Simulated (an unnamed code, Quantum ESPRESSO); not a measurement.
**Cd (P6_3/mmc): electron–phonon coupling with Quantum ESPRESSO**

Wanted: phonons, linewidths and couplings of Cd (P6_3/mmc) from a second program. The first relaxation steps of the session are not shown, so no cell shown is the starting entry, unless a step says so.

Program: the unnamed code and Quantum ESPRESSO 7.5. Level of theory: DFT PBE, scalar-relativistic, plane waves, PAW, in the first sound run; inputs show where later runs differ. Results are calculated unless marked as measured.

## (1) The cell after earlier relaxation steps

Symmetry: P6_3/mmc, No. 194, hexagonal system. Conventional cell: a = 2.998 Å, b = 2.998 Å, c = 5.935 Å, α = 90.00°, β = 90.00°, γ = 120.00°. Cd has 6 Cd at 3.00 Å nearest.

## (2) Tight relaxation

Residual forces and stress shift phonon frequencies, so the cell is relaxed again, with tight thresholds and the mesh and smearing of this input. Earlier relaxation steps are not shown.

The input, input.yaml:

```yaml
crystal:
  lattice:
    - [2.9981989083, 0.0, 0.0]
    - [-1.4990994542, 2.5965164202, 0.0]
    - [0.0, 0.0, 5.9348911013]
  atoms:
    - { symbol: Cd, position: [0.3333333333, 0.6666666667, 0.25] }
    - { symbol: Cd, position: [0.6666666667, 0.3333333333, 0.75] }
kpoints:
  mp_grid: { grid: [12, 12, 6] }
hamiltonian:
  xc: pbe
scf:
  occupations: { method: methfessel_paxton, width: 0.2 }
output:
  forces: true
  stress: true
  eigenvalues: true
relax:
  adjacent_minimum: "off"
  f_tol: 0.001
  max_steps: 60
  cell: { stress_tol: 0.01 }
```

Launch:

```sh
dft run input.yaml --threads 4 --pin off --max-ram 8192MiB --backend cpu --events-out ev --progress --plain --runs-dir out
```

Numbers of over 12 decimals in the logs are rounded to 6 here.

The program printed:

```text
[the first part of the log is left out]
  E_hartree    = 2872.491548
  E_xc         = -354.015480
  E_vxc        = -444.011596  (∫ρ·V_xc dr)
  E_paw        = -8164.048633  (= ΣΔE_a)
  E_vpaw       = -1076.519845  (= ΣTr[D̂ρ^β])
  E_aug_tail   = 0.000027  (compensation charges beyond the density's cutoff)
  E_ewald      = -5804.897569
  E_smearing   = -0.001109  (= −TS)
  E_closure    = -0.000000  (closes the sum)
  Σ components = -16508.916991   (vs F -16508.916991, Δ=0.00e0)
--- Forces (eV/Å), atoms counted from 1 ---
  atom   1  Cd     0.00000000     0.00000000     0.00000000
  atom   2  Cd    -0.00000000    -0.00000000     0.00000000
  max |Σ_I F_I| component: 2.78e-17 eV/Å
--- Stress (GPa, compression-positive) ---
        0.001652       0.000000       0.000000
        0.000000       0.001652       0.000000
        0.000000       0.000000      -0.006641
  P = ⅓ Tr σ = -0.0011 GPa (-0.011 kbar)
--- Band table (eV; the first three rows and the last of 76) ---
  k-point 0: bands = ["-89.5451", "-89.5446", "-50.6020", "-50.5913", "-50.5687", "-50.5687", "-50.5676", "-50.5676", "3.7770", "3.9492", "4.3395", "4.3395", "4.3732", "4.3732", "4.8743", "4.8743", "5.0423", "5.0423", "5.0875", "9.9342", "10.5988", "22.3087", "26.5812", "27.3658"]
  k-point 1: bands = ["-89.5450", "-89.5446", "-50.6013", "-50.5920", "-50.5686", "-50.5686", "-50.5677", "-50.5677", "3.7886", "3.9379", "4.3397", "4.3397", "4.3692", "4.3692", "4.8876", "4.8876", "5.0328", "5.0328", "5.2345", "8.6849", "12.0929", "20.9575", "27.3733", "28.0053"]
  k-point 2: bands = ["-89.5449", "-89.5447", "-50.5993", "-50.5940", "-50.5684", "-50.5684", "-50.5679", "-50.5679", "3.8201", "3.9065", "4.3421", "4.3421", "4.3595", "4.3595", "4.9223", "4.9223", "5.0057", "5.0057", "5.6744", "7.4128", "14.0944", "18.6448", "27.4429", "27.9073"]
  k-point 75: bands = ["-89.5407", "-89.5407", "-50.6026", "-50.6026", "-50.6020", "-50.6020", "-50.5905", "-50.5905", "4.2542", "4.2542", "4.3767", "4.3767", "4.5387", "4.5387", "4.6123", "4.6123", "4.9943", "4.9943", "14.7239", "14.7239", "14.9935", "14.9935", "15.3806", "15.3806"]
--- Relaxed structure (2 steps of the walk, 2 accepted, 1 SCFs on fresh bases) ---
  F+E_penalty+E_count = -16508.91699104 eV   max|allowed force component| = 1.342e-16 eV/Å   (the final SCF, on the basis selected at the relaxed cell)
  cell:  # Å, volume = 46.1834 Å³
    - [2.998107, 2.8866529184874162e-11, 0.0]
    - [-1.499054, 2.596437, 0.0]
    - [0.0, 0.0, 5.932821]
  atoms:
    - { symbol: Cd, position: [0.333333, 0.666667, 0.250000] }
    - { symbol: Cd, position: [0.666667, 0.333333, 0.750000] }
```

It took 3.2 s on 4 threads of Arm Neoverse V1, shared host; peak memory 0.38 GiB.

Little changed from the start: no atom moved by 0.005 Å and no cell edge by 0.1 %.

Numbers from this step:

| Item | Value |
| --- | --- |
| pressure | -0.001112 GPa |
| volume per atom | 23.09 Å³ |
| metallic on mesh | yes |
| gap on the k-mesh | 0 eV |

The largest force is now zero by symmetry and the largest stress component 0.0066 GPa.

## (3) Ground state with pw.x

ph.x needs a tightly converged ground state on the same k mesh; the cell is that of the step before.

This step: DFT PBE, scalar-relativistic, plane waves, GBRV ultrasoft pseudopotentials (Quantum ESPRESSO 7.5).

The input, pw.in:

```
&control
   calculation = 'scf'
   prefix = 'x'
   outdir = './tmp'
   pseudo_dir = './pseudo'
   tprnfor = .true.
   tstress = .true.
/
&system
   ibrav = 4
   celldm(1) = 5.66560155
   celldm(3) = 1.97885566
   nat = 2
   ntyp = 1
   ecutwfc = 45.0
   ecutrho = 360.0
   occupations = 'smearing'
   smearing = 'fd'
   degauss = 0.00734986
   nbnd = 22
/
&electrons
   conv_thr = 1.0d-11
   mixing_beta = 0.5
/
ATOMIC_SPECIES
 Cd    112.4140  Cd.upf
ATOMIC_POSITIONS crystal
 Cd     0.333333333   0.666666667   0.250000000
 Cd     0.666666667   0.333333333   0.750000000
K_POINTS automatic
 12 12 5 0 0 0
```

Launch:

```sh
OMP_NUM_THREADS=1 mpirun -n 4 pw.x -nk 4 -in pw.in > pw.x.log
```

The program printed:

```text
Program PWSCF v.7.5

     This program is part of the open-source Quantum ESPRESSO suite
     for quantum simulation of materials; please cite
         "P. Giannozzi et al., J. Phys.:Condens. Matter 21 395502 (2009);
         "P. Giannozzi et al., J. Phys.:Condens. Matter 29 465901 (2017);
         "P. Giannozzi et al., J. Chem. Phys. 152 154105 (2020);
     in publications or presentations arising from this work. More details at

     G-vector sticks info
     --------------------
     sticks:   dense  smooth     PW     G-vecs:    dense   smooth      PW
     Sum         805     397    121                35875    12599    2199

     Using Slab Decomposition

     bravais-lattice index     =            4
     lattice parameter (alat)  =       5.6656  a.u.
     unit-cell volume          =     311.6613 (a.u.)^3
     number of atoms/cell      =            2
     number of atomic types    =            1
     number of electrons       =        24.00
     number of Kohn-Sham states=           22
     kinetic-energy cutoff     =      45.0000  Ry
     charge density cutoff     =     360.0000  Ry
     scf convergence threshold =      1.0E-11
     mixing beta               =       0.5000
     number of iterations used =            8  plain     mixing
     Exchange-correlation= SLA  PW   PBE  PBE
                           (   1   4   3   4   0   0   0)

     celldm(1)=   5.665602  celldm(2)=   0.000000  celldm(3)=   1.978856
     celldm(4)=   0.000000  celldm(5)=   0.000000  celldm(6)=   0.000000

     crystal axes: (cart. coord. in units of alat)
               a(1) = (   1.000000   0.000000   0.000000 )
               a(2) = (  -0.500000   0.866025   0.000000 )
               a(3) = (   0.000000   0.000000   1.978856 )

     reciprocal axes: (cart. coord. in units 2 pi/alat)
               b(1) = (  1.000000  0.577350 -0.000000 )
               b(2) = (  0.000000  1.154701  0.000000 )
               b(3) = (  0.000000 -0.000000  0.505343 )

     PseudoPot. # 1 for Cd read from file:
     ./pseudo/Cd.upf
     Pseudo is Ultrasoft + core correction, Zval = 12.0
     Using radial grid of  889 points,  6 beta functions with:
                l(1) =   0
                l(2) =   0
                l(3) =   1
                l(4) =   1
                l(5) =   2
                l(6) =   2
     Q(r) pseudized with  6 coefficients,  rinner =    1.000   1.000   1.000
                                                       1.000   1.000

     atomic species   valence    mass     pseudopotential
     Cd               12.00   112.41400     Cd( 1.00)

     24 Sym. Ops., with inversion, found (12 have fractional translation)

   Cartesian axes

     site n.     atom                  positions (alat units)
         1        Cd     tau(   1) = (  -0.0000000   0.5773503   0.4947139  )
         2        Cd     tau(   2) = (   0.5000000   0.2886751   1.4841417  )

     number of k points=    57  Fermi-Dirac smearing, width (Ry)=  0.0073
                       cart. coord. in units 2pi/alat
        k(    1) = (   0.0000000   0.0000000   0.0000000), wk =   0.0027778
        k(    2) = (   0.0000000   0.0000000   0.1010685), wk =   0.0055556
        k(    3) = (   0.0000000   0.0000000   0.2021370), wk =   0.0055556
        k(    4) = (   0.0000000   0.0962250   0.0000000), wk =   0.0166667
        k(    5) = (   0.0000000   0.0962250   0.1010685), wk =   0.0333333
        k(    6) = (   0.0000000   0.0962250   0.2021370), wk =   0.0333333
        k(    7) = (   0.0000000   0.1924501   0.0000000), wk =   0.0166667
        k(    8) = (   0.0000000   0.1924501   0.1010685), wk =   0.0333333
        k(    9) = (   0.0000000   0.1924501   0.2021370), wk =   0.0333333
        k(   10) = (   0.0000000   0.2886751   0.0000000), wk =   0.0166667
        k(   11) = (   0.0000000   0.2886751   0.1010685), wk =   0.0333333
        k(   12) = (   0.0000000   0.2886751   0.2021370), wk =   0.0333333
        k(   13) = (   0.0000000   0.3849002   0.0000000), wk =   0.0166667
        k(   14) = (   0.0000000   0.3849002   0.1010685), wk =   0.0333333
        k(   15) = (   0.0000000   0.3849002   0.2021370), wk =   0.0333333
        k(   16) = (   0.0000000   0.4811252   0.0000000), wk =   0.0166667
[...]
k(   50) = (   0.2500000   0.4330127   0.1010685), wk =   0.0333333
        k(   51) = (   0.2500000   0.4330127   0.2021370), wk =   0.0333333
        k(   52) = (   0.2500000   0.5292377   0.0000000), wk =   0.0333333
        k(   53) = (   0.2500000   0.5292377   0.1010685), wk =   0.0666667
        k(   54) = (   0.2500000   0.5292377   0.2021370), wk =   0.0666667
        k(   55) = (   0.3333333   0.5773503   0.0000000), wk =   0.0055556
        k(   56) = (   0.3333333   0.5773503   0.1010685), wk =   0.0111111
        k(   57) = (   0.3333333   0.5773503   0.2021370), wk =   0.0111111

     Dense  grid:    35875 G-vectors     FFT dimensions: (  36,  36,  72)

     Smooth grid:    12599 G-vectors     FFT dimensions: (  25,  25,  48)

     Initial potential from superposition of free atoms

     starting charge      22.9999, renormalised to      24.0000

     negative rho (up, down):  4.639E-02 0.000E+00
     Starting wfcs are   18 randomized atomic wfcs +    4 random wfcs

     Self-consistent Calculation

     iteration #  1     ecut=    45.00 Ry     beta= 0.50
     Davidson diagonalization with overlap
     ethr =  1.00E-02,  avg # of iterations =  5.6

     negative rho (up, down):  4.392E-02 0.000E+00

     total energy              =    -229.35536277 Ry
     estimated scf accuracy    <       0.32331277 Ry

     iteration #  2     ecut=    45.00 Ry     beta= 0.50
     Davidson diagonalization with overlap
     ethr =  1.35E-03,  avg # of iterations =  2.1

     negative rho (up, down):  4.466E-02 0.000E+00

     total energy              =    -229.44802899 Ry
     estimated scf accuracy    <       0.01157118 Ry

     iteration #  3     ecut=    45.00 Ry     beta= 0.50
     Davidson diagonalization with overlap
     ethr =  4.82E-05,  avg # of iterations =  3.5

     negative rho (up, down):  4.517E-02 0.000E+00

     total energy              =    -229.44990593 Ry
     estimated scf accuracy    <       0.00096165 Ry

     iteration #  4     ecut=    45.00 Ry     beta= 0.50
     Davidson diagonalization with overlap
     ethr =  4.01E-06,  avg # of iterations =  5.4

     negative rho (up, down):  4.527E-02 0.000E+00

     total energy              =    -229.45018503 Ry
     estimated scf accuracy    <       0.00007798 Ry

[...]
Davidson diagonalization with overlap
     ethr =  1.64E-10,  avg # of iterations =  8.5

     negative rho (up, down):  4.534E-02 0.000E+00

     total energy              =    -229.45022639 Ry
     estimated scf accuracy    <       0.00000005 Ry

     iteration #  8     ecut=    45.00 Ry     beta= 0.50
     Davidson diagonalization with overlap
     ethr =  1.64E-10,  avg # of iterations =  1.0

     negative rho (up, down):  4.535E-02 0.000E+00

     total energy              =    -229.45022634 Ry
     estimated scf accuracy    <       0.00000008 Ry

     iteration #  9     ecut=    45.00 Ry     beta= 0.50
     Davidson diagonalization with overlap
     ethr =  1.64E-10,  avg # of iterations =  2.0

     negative rho (up, down):  4.535E-02 0.000E+00

     total energy              =    -229.45022636 Ry
     estimated scf accuracy    <          3.6E-10 Ry

     iteration # 10     ecut=    45.00 Ry     beta= 0.50
     Davidson diagonalization with overlap
     ethr =  1.48E-12,  avg # of iterations =  4.5

     negative rho (up, down):  4.535E-02 0.000E+00

     total energy              =    -229.45022636 Ry
     estimated scf accuracy    <          5.3E-11 Ry

     iteration # 11     ecut=    45.00 Ry     beta= 0.50
     Davidson diagonalization with overlap
     ethr =  2.21E-13,  avg # of iterations =  2.8

     negative rho (up, down):  4.535E-02 0.000E+00

     End of self-consistent calculation

          k = 0.0000 0.0000 0.0000 (  1547 PWs)   bands (ev):

     0.9902   1.1632   1.5594   1.5594   1.5931   1.5931   2.0938   2.0938
     2.2628   2.2628   2.2684   7.1369   7.7730  19.5307  23.9107  24.7809
    25.5021  25.5021  25.8181  27.1165  27.1165  29.2915

          k = 0.0000 0.0000 0.1011 (  1554 PWs)   bands (ev):

     1.0067   1.1468   1.5599   1.5599   1.5875   1.5875   2.1128   2.1128
     2.2491   2.2491   2.4800   5.5966   9.6690  17.7455  24.7998  25.6086
    25.6428  25.6428  25.8117  26.9793  26.9793  29.6209

          k = 0.0000 0.0000 0.2021 (  1584 PWs)   bands (ev):

     1.0499   1.1035   1.5642   1.5642   1.5750   1.5750   2.1593   2.1593
     2.2111   2.2111   3.1125   4.1578  12.1629  14.9165  24.9209  25.2144
    26.0370  26.0370  26.5647  26.5647  28.8822  29.4435

          k = 0.0000 0.0962 0.0000 (  1563 PWs)   bands (ev):

     1.0585   1.2253   1.5348   1.5701   1.6203   1.6526   2.0424   2.0750
     2.1821   2.2612   2.4163   7.2415   8.0289  19.7565  22.9554  23.9262
    24.3154  24.6367  26.2352  27.1944  27.2889  27.8615

          k = 0.0000 0.0962 0.1011 (  1574 PWs)   bands (ev):

     1.0750   1.2107   1.5349   1.5638   1.6203   1.6469   2.0444   2.0960
     2.1660   2.2460   2.6460   5.7682   9.8569  17.9322  23.1123  24.5003
    24.6554  25.4954  25.8883  26.2655  27.0417  28.7063

          k = 0.0000 0.0962 0.2021 (  1579 PWs)   bands (ev):

     1.1179   1.1702   1.5387   1.5500   1.6239   1.6343   2.0772   2.1264
     2.1470   2.2039   3.2922   4.3383  12.3397  15.0906  23.5720  24.2739
    25.0469  25.1398  25.5578  25.9243  28.9146  29.8130

          k = 0.0000 0.1925 0.0000 (  1589 PWs)   bands (ev):

     1.1702   1.3256   1.4856   1.5896   1.7907   1.8186   1.8760   2.0168
     2.0271   2.2537   2.9152   7.5808   8.7424  19.8546  20.3824  22.7028
    23.4474  24.2083  24.4401  24.7889  26.7864  26.8778

          k = 0.0000 0.1925 0.1011 (  1579 PWs)   bands (ev):

     1.1852   1.3118   1.4923   1.5690   1.7885   1.8123   1.8915   1.9952
     2.0538   2.2351   3.1455   6.2601  10.4126  18.4534  20.0414  22.6240
    22.9166  24.3519  25.6936  25.8556  25.9572  26.6045

          k = 0.0000 0.1925 0.2021 (  1575 PWs)   bands (ev):

[...]
23.5463  24.5547  24.6205  25.1202  28.0551  29.2871

          k = 0.0000 0.2887 0.0000 (  1586 PWs)   bands (ev):

[...]
21.2730  22.5078  23.9144  24.6860  25.3070  25.5926

          k = 0.0000 0.2887 0.1011 (  1580 PWs)   bands (ev):

[...]
21.5003  23.5196  24.0213  24.4692  25.2009  26.7155

          k = 0.0000 0.2887 0.2021 (  1578 PWs)   bands (ev):

[...]
22.1632  23.2012  24.2066  24.6220  25.6372  27.9582

          k = 0.0000 0.3849 0.0000 (  1582 PWs)   bands (ev):

[...]
20.1479  23.3488  23.6754  24.0047  24.7228  25.1575

          k = 0.0000 0.3849 0.1011 (  1582 PWs)   bands (ev):

[...]
20.3815  22.0906  23.2967  23.7366  24.5185  27.1443

          k = 0.0000 0.3849 0.2021 (  1577 PWs)   bands (ev):

[...]
21.0568  22.0926  23.3160  23.9385  24.1584  25.6714

          k = 0.0000 0.4811 0.0000 (  1586 PWs)   bands (ev):

[...]
19.4218  23.1571  23.5324  24.1648  25.0144  25.8258

[...]
k = 0.0000-0.5774 0.0000 (  1560 PWs)   bands (ev):

[...]
k = 0.0000-0.5774 0.1011 (  1592 PWs)   bands (ev):

[...]
k = 0.0000-0.5774 0.2021 (  1592 PWs)   bands (ev):

[...]
k = 0.2500 0.4330 0.1011 (  1596 PWs)   bands (ev):

[...]
k = 0.2500 0.4330 0.2021 (  1603 PWs)   bands (ev):

[...]
k = 0.2500 0.5292 0.0000 (  1596 PWs)   bands (ev):

[...]
k = 0.2500 0.5292 0.1011 (  1605 PWs)   bands (ev):

[...]
16.4524  18.0838  20.1647  24.4205  25.9725  27.6330

          k = 0.2500 0.5292 0.2021 (  1611 PWs)   bands (ev):

     1.3786   1.4395   1.4468   1.5065   1.6832   1.8198   1.9738   2.0096
     2.2153   2.2857   9.8512  10.7274  12.0350  12.8993  14.0801  14.9694
    18.1210  19.3250  21.6794  22.7979  23.7425  25.0636

          k = 0.3333 0.5774 0.0000 (  1608 PWs)   bands (ev):

     1.3769   1.6430   1.6430   1.6518   1.6518   1.6975   1.8387   1.9626
     2.1284   2.1284  10.9464  10.9464  11.3597  14.7197  15.0449  15.0449
    15.9681  15.9681  18.2074  27.2775  28.5577  28.5577

          k = 0.3333 0.5774 0.1011 (  1608 PWs)   bands (ev):

     1.4195   1.5489   1.5489   1.6922   1.7217   1.7217   1.8342   1.9205
     2.1592   2.1592  11.1198  11.1198  11.5721  13.8195  13.8195  14.1235
    17.4655  17.4655  19.0540  25.4743  26.1115  26.1115

          k = 0.3333 0.5774 0.2021 (  1614 PWs)   bands (ev):

     1.4809   1.4809   1.5300   1.6468   1.7529   1.7529   1.8276   1.8474
     2.2066   2.2066  11.6399  11.6399  12.1772  12.5773  12.5773  13.0866
    19.2838  19.2838  20.8515  23.0542  23.7553  23.7553

     the Fermi energy is    10.6721 ev

!    total energy              =    -229.45022636 Ry
     estimated scf accuracy    <          1.9E-12 Ry
     smearing contrib. (-TS)   =      -0.00098689 Ry
     internal energy E=F+TS    =    -229.44923946 Ry

     The total energy is F=E-TS. E is the sum of the following terms:
     one-electron contribution =     -41.70537057 Ry
     hartree contribution      =      44.57040593 Ry
     xc contribution           =     -78.71951813 Ry
     ewald contribution        =    -153.59475669 Ry

     convergence has been achieved in  11 iterations

     negative rho (up, down):  4.535E-02 0.000E+00

     Forces acting on atoms (cartesian axes, Ry/au):

     atom    1 type  1   force =     0.00000000    0.00000000    0.00000000
     atom    2 type  1   force =     0.00000000    0.00000000    0.00000000

     Total force =     0.000000     Total SCF correction =     0.000000

     Computing stress (Cartesian axis) and pressure

     negative rho (up, down):  4.535E-02 0.000E+00
          total   stress  (Ry/bohr**3)                   (kbar)     P=        1.50
   0.00000347  -0.00000000   0.00000000            0.51       -0.00        0.00
  -0.00000000   0.00000347  -0.00000000           -0.00        0.51       -0.00
   0.00000000   0.00000000   0.00002372            0.00        0.00        3.49

     Writing all to output data dir ./tmp/x.save/ :
     XML data file, charge density, pseudopotentials, collected wavefunctions

   JOB DONE.
```

This step gave:

```yaml
pressure: 0.1503 GPa
```

With these potentials, mesh and smearing the cell is at 0.15 GPa.

[end of part 1 of 5]

[Logs are printed without paths, hosts, clocks, repeated set-up lines and the standing remarks that a program may print on its own settings, such as how far it seeks lower states.]

[Hosts, paths, dates, database ids (printed as entryN), source tags and the programs' standing remarks are cut or masked in the printed files.]
